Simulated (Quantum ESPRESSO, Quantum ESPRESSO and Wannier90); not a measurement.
# Berry curvature and Hall response of FeW

How large a transverse current does the Berry curvature of FeW drive, and how does it follow the filling?

Method: PBE, plane waves, spinors with spin–orbit coupling; Wannier interpolation, in Quantum ESPRESSO and Wannier90.

**1. Set-up**

The cell holds 2 atoms: 1 W and 1 Fe. Its edges and angles: a = 2.741 Å, b = 2.741 Å, c = 13.951 Å, α = 90.0°, β = 90.0°, γ = 109.5°. free film on the lattice of the heavy metal, layer spacings from the volumes of the elements, unrelaxed, 12 A of vacuum. Vacuum lies along c.

 

**2. SCF on spinors**

Anomalous and spin Hall currents need spin–orbit coupling here, so the states are spinors from the start. The run fixes the density and the energy scale for the windows of the Wannier step. With the coupling on, the direction of the moments lowers the symmetry and decides which components may be finite.

Starting order: parallel moments, majority spin along (0.00, 0.00, 1.00).

Contents of scf.in:

```
&control
  calculation = 'scf', prefix = 'w', outdir = './tmp', pseudo_dir = './pseudo'
/
&system
  ibrav = 0, nat = 2, ntyp = 2
  ecutwfc = 68
  occupations = 'smearing', smearing = 'fd', degauss = 0.003675
  nbnd = 55
  noncolin = .true., lspinorb = .true.
  starting_magnetization(2) = 0.244, angle1(2) = 0.0000, angle2(2) = 0.0000
/
&electrons
  conv_thr = 1e-09, mixing_beta = 0.4, mixing_mode = 'plain', electron_maxstep = 100
/
CELL_PARAMETERS angstrom
 1.58242484 -2.23788667 0.00000000
 1.58242484 2.23788667 0.00000000
 0.00000000 0.00000000 13.95100000
ATOMIC_SPECIES
 W 1.0 W.upf
 Fe 1.0 Fe.upf
ATOMIC_POSITIONS crystal
 W 0.00000000 0.00000000 0.43009240
 Fe 0.50000000 0.50000000 0.56990760
K_POINTS automatic
 7 7 1 0 0 0
```

Run with:

```console
> OMP_NUM_THREADS=1 mpirun -n 8 pw.x -nk 8 -in scf.in > scf.out
```

The log of the run:

```text
[excerpt: banner, timings and solver notes left out]
Program PWSCF v.7.5 starts
     bravais-lattice index     =            0
     lattice parameter (alat)  =       5.1794  a.u.
     unit-cell volume          =     666.7962 (a.u.)^3
     number of atoms/cell      =            2
     number of atomic types    =            2
     number of electrons       =        30.00
     number of Kohn-Sham states=           55
     kinetic-energy cutoff     =      68.0000  Ry
     charge density cutoff     =     272.0000  Ry
     scf convergence threshold =      1.0E-09
     mixing beta               =       0.4000
     number of iterations used =            8  plain     mixing
     Exchange-correlation= PBE
                           (   1   4   3   4   0   0   0)
     Noncollinear calculation with spin-orbit
     celldm(1)=   5.179437  celldm(2)=   0.000000  celldm(3)=   0.000000
     celldm(4)=   0.000000  celldm(5)=   0.000000  celldm(6)=   0.000000
     crystal axes: (cart. coord. in units of alat)
               a(1) = (   0.577350  -0.816497   0.000000 )
               a(2) = (   0.577350   0.816497   0.000000 )
               a(3) = (   0.000000   0.000000   5.090045 )
     reciprocal axes: (cart. coord. in units 2 pi/alat)
               b(1) = (  0.866025 -0.612372  0.000000 )
[... cut ...]
     estimated scf accuracy    <       0.00000015 Ry
     total magnetization       =    -0.00     0.00     2.50 Bohr mag/cell
     absolute magnetization    =     2.99 Bohr mag/cell
     iteration #100     ecut=    68.00 Ry     beta= 0.40
     total energy              =    -402.41836259 Ry
     estimated scf accuracy    <       0.00000065 Ry
     total magnetization       =    -0.00     0.00     2.50 Bohr mag/cell
     absolute magnetization    =     2.99 Bohr mag/cell
     End of self-consistent calculation
     convergence NOT achieved after 100 iterations: stopping
     XML data file, charge density
     Called by init_run:
     Called by electrons:
     Called by c_bands:
     Called by *egterg:
     Called by h_psi:
                                        0.00s GPU  (     937 calls)
     General routines
     Parallel routines
=------------------------------------------------------------------------------=
   JOB DONE.
=------------------------------------------------------------------------------=
=------------------------------------------------------------------------------=
   JOB DONE.
=------------------------------------------------------------------------------=
```

The job ended after 5.1 min (8 MPI ranks of Intel Xeon Platinum 8375C at 2.90GHz (Ice Lake), shared host).

No converged result was reached; the numbers in the log don't describe the system.

**3. Results**

```yaml
hall_conductivities: none obtained
```

The self-consistent run didn't converge, so no Wannier model was built.

[Logs and program files are shortened in this print: banners, set-up blocks, solver, clock and traceback lines can be left out without a mark of their own.]

[Logs are printed without paths, hosts, clocks, repeated set-up lines and the standing remarks that a program may print on its own settings, such as how far it seeks lower states.]

[Hosts, paths, dates, database ids (printed as entryN), source tags and the programs' standing remarks are cut or masked in the printed files.]

[Where a cell is said to come from a database of computed structures, the database is the Materials Project.]

[Lattice constants of own cells that a recipe calls measured were typed without a cited source.]
